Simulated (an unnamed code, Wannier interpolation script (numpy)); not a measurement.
**Is honeycomb InBi sheet capped with H on both sides topological?**

Aim: the topological invariants of the filled bands of honeycomb InBi sheet capped with H on both sides with spin–orbit coupling.

Program: the unnamed code. Level of theory: PBE, plane waves, spinors with spin–orbit coupling. Results are calculated unless marked as measured.

## 1. Set-up

The cell holds 4 atoms: 1 In, 1 Bi and 2 H. Its edges and angles: a = 5.160 Å, b = 5.160 Å, c = 17.120 Å, α = 90.0°, β = 90.0°, γ = 120.0°. own sheet built from covalent radii, 13 A of vacuum; start for a relaxation. Vacuum lies along c.

 

## 2. Coarse relaxation

The built sheet is only a guess, so atoms and in-plane cell are relaxed first, cheaply: no spin–orbit coupling and a coarse mesh. The height of the cell is held.

The input, input.yaml:

```yaml
crystal:
  lattice:
    - [5.159978, 0.0, 0.0]
    - [-2.579989, 4.468672, 0.0]
    - [0.0, 0.0, 17.12]
  atoms:
    - { symbol: In, position: [0.33333333, 0.66666667, 0.51839953] }
    - { symbol: Bi, position: [0.66666667, 0.33333333, 0.4833528] }
    - { symbol: H, position: [0.33333333, 0.66666667, 0.61945093] }
    - { symbol: H, position: [0.66666667, 0.33333333, 0.37879673] }
kpoints:
  mp_grid: { grid: [4, 4, 1] }
scf:
  occupations: { method: fermi_dirac, width: 0.05 }
  max_iter: 100
  lower_state_search: "off"
hamiltonian:
  xc: pbe
  pseudopotentials: { kind: paw, paw: { folder: soft_1 } }
relax:
  adjacent_minimum: "off"
  f_tol: 0.05
  max_steps: 40
  cell: { fix: [c, alpha, beta] }
```

Command:

```
dft run input.yaml --threads 4 --pin off --max-ram 10240MiB --backend cpu --events-out ev --progress --plain --runs-dir out
```

Numbers of over 12 decimals in the logs are rounded to 6 here.

What it wrote:

```text
Engine: dft, aarch64-unknown-linux-gnu
Pseudopotentials: kind: paw
Pseudopotential: In, paw, valence charge 13, recommended cutoff 420 eV (normal), soft_1/In.paw
Pseudopotential: Bi, paw, valence charge 15, recommended cutoff 420 eV (normal), soft_1/Bi.paw
Pseudopotential: H, paw, valence charge 1, recommended cutoff 420 eV (normal), soft_1/H.paw
Functional definition: PBE
[...]
cell:  # Å, volume = 358.0886 Å³
    - [4.914485, -1.81701144824013e-17, 0]
    - [-2.457243, 4.256069, 0]
    - [0, 0, 17.12]
  atoms:
    - { symbol: In, position: [0.333333, 0.666667, 0.525026] }
    - { symbol: Bi, position: [0.666667, 0.333333, 0.476220] }
    - { symbol: H, position: [0.333333, 0.666667, 0.627299] }
    - { symbol: H, position: [0.666667, 0.333333, 0.371456] }
[key lines of the parts left out:]
SCF converged after 6 iterations
Free energy (F): -18027.616050 eV
Fermi energy:    -2.431254 eV
P = ⅓ Tr σ = -0.0039 GPa (-0.039 kbar)
```

The job ended after 5.3 s (4 threads of Arm Neoverse V2, shared host; peak memory 0.55 GiB).

Step by step:

| step | energy less that of the first step (eV) | largest force component (eV/Å) | pressure (GPa) | volume (Å³) |
| --- | --- | --- | --- | --- |
| 1 | 0.0000 | 0.3823 | -0.20 | 394.76 |
| 2 | -0.0211 | 0.5256 | -0.49 | 382.98 |
| 3 | -0.0755 | 0.0615 | -0.30 | 379.09 |
| 4 | -0.0973 | 0.0816 | -0.12 | 368.13 |
| 5 | -0.1048 | 0.0726 | 0.01 | 358.62 |
| 6 | -0.1052 | 0.0037 | 0.00 | 358.09 |
| 7* | -0.1034 | 0.0040 | 0.00 | 358.09 |

Relaxation steps marked * repeat the geometry before them on a plane-wave basis chosen anew for their cell, so energy and pressure can jump there.

The run keeps the 6 symmetry operations that it works with, so distortions that break them were not tested.

| cell as run | before | after | change |
| --- | --- | --- | --- |
| a (Å) | 5.160 | 4.914 | -4.8 % |
| b (Å) | 5.160 | 4.914 | -4.8 % |

The atoms that moved most (Å, along periodic axes as changes of fractional coordinates times the final cell, across vacuum about the mean position):

| atom | dx | dy | dz | length |
| --- | --- | --- | --- | --- |
| H3 | 0.000 | 0.000 | 0.134 | 0.134 |
| H4 | 0.000 | 0.000 | -0.126 | 0.126 |
| Bi2 | 0.000 | 0.000 | -0.122 | 0.122 |
| In1 | 0.000 | 0.000 | 0.113 | 0.113 |

The relaxed structure:

```xyz
4
Lattice="4.9145 0.0000 0.0000 -2.4572 4.2561 0.0000 0.0000 0.0000 17.1200" Properties=species:S:1:pos:R:3
In    0.0000    2.8374    8.9884
Bi    2.4572    1.4187    8.1529
H     0.0000    2.8374   10.7394
H     2.4572    1.4187    6.3593
```

## 3. Relaxation

A finer mesh and a tighter force limit carry the relaxation on; a new start also renews the basis for the changed cell.

input.yaml, the sections that differ from step 2:

```yaml
crystal:
  lattice:
    - [4.9144852197, 0.0, 0.0]
    - [-2.4572426098, 4.2560690468, 0.0]
    - [0.0, 0.0, 17.12]
  atoms:
    - { symbol: In, position: [0.3333333333, 0.6666666667, 0.5250258759] }
    - { symbol: Bi, position: [0.6666666667, 0.3333333333, 0.4762196392] }
    - { symbol: H, position: [0.3333333333, 0.6666666667, 0.6272986596] }
    - { symbol: H, position: [0.6666666667, 0.3333333333, 0.3714558153] }
kpoints:
  mp_grid: { grid: [6, 6, 1] }
relax:
  adjacent_minimum: "off"
  f_tol: 0.01
  max_steps: 60
  cell: { fix: [c, alpha, beta] }
# scf, hamiltonian: as in step 2
```

What it wrote:

```text
[...]
Crystal: 4 atoms, lattice volume = 358.089 Å³
Basis set: ecut = 420 eV, 6999 PW (Γ), exchange–correlation on 72×72×240 points (8 copies of the dense FFT grid, shifted against one another)
Bands: 19, of which v1, the nominal top of the filled ones, is band 15 counted from 1 (14 counted from 0)
Symmetry: 6 space group operations
[...]
k-points: 7 of 36 (time reversal used)
[...]
--- Relaxed structure (3 steps of the walk, 2 accepted, 1 SCFs on fresh bases) ---
[...]
cell:  # Å, volume = 356.3057 Å³
    - [4.902236, -2.8795465431246353e-11, 0]
    - [-2.451118, 4.245461, 0]
    - [0, 0, 17.12]
  atoms:
    - { symbol: In, position: [0.333333, 0.666667, 0.525479] }
    - { symbol: Bi, position: [0.666667, 0.333333, 0.475738] }
    - { symbol: H, position: [0.333333, 0.666667, 0.627792] }
    - { symbol: H, position: [0.666667, 0.333333, 0.370991] }
[key lines of the parts left out:]
SCF converged after 5 iterations
Free energy (F): -18027.683743 eV
Fermi energy:    -2.409295 eV
P = ⅓ Tr σ = -0.0310 GPa (-0.310 kbar)
```

It took 4.8 s on 4 threads; peak memory 0.56 GiB; 17 s of CPU time.

Step by step:

| step | energy less that of the first step (eV) | largest force component (eV/Å) | pressure (GPa) | volume (Å³) |
| --- | --- | --- | --- | --- |
| 1 | 0.0000 | 0.0171 | -0.04 | 358.09 |
| 2 | 0.0021 | 0.1225 | -0.09 | 355.79 |
| 3 | -0.0008 | 0.0083 | -0.03 | 356.31 |
| 4* | -0.0007 | 0.0083 | -0.03 | 356.31 |

Relaxation steps marked * repeat the geometry before them on a plane-wave basis chosen anew for their cell, so energy and pressure can jump there. Relaxation step 2 was tried and not accepted.

The run keeps the 6 symmetry operations that it works with, so distortions that break them were not tested.

| cell as run | before | after | change |
| --- | --- | --- | --- |
| a (Å) | 4.914 | 4.902 | -0.2 % |
| b (Å) | 4.914 | 4.902 | -0.2 % |

Final coordinates:

```cif
data_structure
_symmetry_space_group_name_H-M 'P 1'
_symmetry_Int_Tables_number 1
_cell_length_a 4.9022
_cell_length_b 4.9022
_cell_length_c 17.1200
_cell_angle_alpha 90.000
_cell_angle_beta 90.000
_cell_angle_gamma 120.000
_cell_volume 356.31
loop_
_atom_site_label
_atom_site_type_symbol
_atom_site_fract_x
_atom_site_fract_y
_atom_site_fract_z
_atom_site_occupancy
In1 In 0.33333 0.66667 0.52548 1
Bi2 Bi 0.66667 0.33333 0.47574 1
H3 H 0.33333 0.66667 0.62779 1
H4 H 0.66667 0.33333 0.37099 1
```

The relaxations use PAW potentials, the runs below norm-conserving ones.

## 4. Self-consistent run, the unnamed code

Spin–orbit coupling can change the order of the bands, so the run uses two-component states.

The input, input.yaml:

```yaml
crystal:
  lattice:
    - [4.9022358092, 0.0, 0.0]
    - [-2.4511179046, 4.2454607461, 0.0]
    - [0.0, 0.0, 17.12]
  atoms:
    - { symbol: In, position: [0.3333333333, 0.6666666667, 0.5254794353] }
    - { symbol: Bi, position: [0.6666666667, 0.3333333333, 0.4757383111] }
    - { symbol: H, position: [0.3333333333, 0.6666666667, 0.6277916639] }
    - { symbol: H, position: [0.6666666667, 0.3333333333, 0.3709905797] }
kpoints:
  mp_grid: { grid: [5, 5, 1] }
  band_path:
    path:
      - [0.0, 0.0, 0.0]
      - [0.5, 0.0, 0.0]
      - [0.3333333333, 0.3333333333, 0.0]
      - [0.0, 0.0, 0.0]
    npoints: 15
scf:
  occupations: { method: fermi_dirac, width: 0.05 }
  n_extra_bands: 12
  max_iter: 120
  lower_state_search: "off"
hamiltonian:
  xc: pbe
  pseudopotentials: { kind: nc_fr }
magnetization:
  noncollinear: true
  spin_orbit: true
basis:
  ecutwfc: 780.0
output:
  write_bands: true
  eigenvalues: true
checkpoint:
  write: ck
```

What it wrote:

```text
Warning: basis.ecutwfc = 780 eV is below the records' recommended 979.609905 eV, and the density's cutoff is lower with it unless basis.ecutrho_ratio is high enough to keep the records' density cutoff: compare with a run at a higher cutoff
[...]
k-point 0: bands = [... 26 lower, -3.1479, -3.1479, -2.2504, -2.2504, -1.9666, -1.9666, 0.9029, 0.9029, ... 8 higher]
  k-point 1: bands = [... 26 lower, -4.0274, -3.8436, -2.9309, -2.8960, -0.8357, -0.7686, 0.7854, 0.8739, ... 8 higher]
  k-point 2: bands = [... 26 lower, -4.3675, -4.2253, -3.3974, -3.3921, -0.8097, -0.7876, 0.9404, 0.9836, ... 8 higher]
  k-point 4: bands = [... 26 lower, -4.5499, -4.2884, -4.0369, -3.8917, 0.1518, 0.4604, 0.9279, 1.4015, ... 8 higher]
[key lines of the parts left out:]
SCF converged after 9 iterations
Magnetization: |M| = 0.0000 μB,  M = (+0.0000, +0.0000, +0.0000) μB
Free energy (F): -4059.572354 eV
Fermi energy:    -2.108453 eV
```

Elapsed: 55 s, on 4 threads; peak memory 2.8 GiB.

This step gave:

```yaml
fermi_energy: -2.108 eV
gap_the_smaller_of_mesh_and_path: 0.284 eV
```

The run, held to time reversal, converged; its Fermi energy lies at -2.11 eV on this program's zero.

The cutoff lies under the one recommended for these potentials, to save time; total energies need not be converged at it.

## 5. Topological invariants

The run restarts from the converged density, follows the filled states over planes of the zone, and reads parities where the symmetry of the state allows it.

input.yaml, as its differences from that of step 4:

```diff
@@ -12,9 +12,2 @@
   mp_grid: { grid: [5, 5, 1] }
-  band_path:
-    path:
-      - [0.0, 0.0, 0.0]
-      - [0.5, 0.0, 0.0]
-      - [0.3333333333, 0.3333333333, 0.0]
-      - [0.0, 0.0, 0.0]
-    npoints: 15
 scf:
@@ -32,6 +25,5 @@
   ecutwfc: 780.0
+checkpoint:
+  read: ck
 output:
-  write_bands: true
-  eigenvalues: true
-checkpoint:
-  write: ck
+  topological_invariants: true
```

What it wrote:

```text
[...]
Crystal: 4 atoms, lattice volume = 356.306 Å³
Basis set: ecut = 780 eV, 17609 PW (Γ)
Bands: 42, of which v1, the nominal top of the filled ones, is band 30 counted from 1 (29 counted from 0)
Symmetry: 6 space group operations + 6 with time reversal
[...]
k-points: 5 of 25 (time reversal used)
[...]
--- Topological invariants of the lowest 30 bands, as many as the electrons (of this functional, at the state reached) ---
  two sampled axes: the sheet's index is ν = 1
  bands 30 and 31 are separated throughout the plane, as estimated from the states at the SCF's k-points
  smallest direct gap kept (no minimum is searched for): 0.2838 eV, known to 2.2e-4 eV, at k = (0.0000, 0.0000, 0.0000) in reciprocal vectors
  plane       ν
  k3 = 0      1
[key lines of the parts left out:]
Converged-ψ floor refinement (derivative, response, wavefunction or occupation consumer): ⟨swp⟩=7.6  Hψ=1761  notcnv=0
SCF converged after 3 iterations
Magnetization: |M| = 0.0000 μB,  M = (+0.0000, +0.0000, +0.0000) μB
Free energy (F): -4059.572354 eV
Fermi energy:    -2.108468 eV
```

It took 32 s on 4 threads; peak memory 2.4 GiB.

Planes of the zone:

| normal | place | result |
| --- | --- | --- |
| b3 | centre | ν = 1 |

The Z₂ index is 1: the filled bands are those of a quantum spin Hall system, with protected edge states across the direct gap.

## 6. Outcome

| Item | Value |
| --- | --- |
| direct gap between filled and empty bands | open |
| Z₂ index of the sheet | 1 |

What this shows: The Z₂ index is 1: the filled bands are those of a quantum spin Hall system, with protected edge states across the direct gap. Semilocal functionals can invert narrow gaps falsely.

[Logs and program files are shortened in this print: banners, set-up blocks, solver, clock and traceback lines can be left out without a mark of their own.]

[Logs are printed without paths, hosts, clocks, repeated set-up lines and the standing remarks that a program may print on its own settings, such as how far it seeks lower states.]

[Hosts, paths, dates, database ids (printed as entryN), source tags and the programs' standing remarks are cut or masked in the printed files.]

[Where a cell is said to come from a database of computed structures, the database is the Materials Project.]

[Lattice constants of own cells that a recipe calls measured were typed without a cited source.]
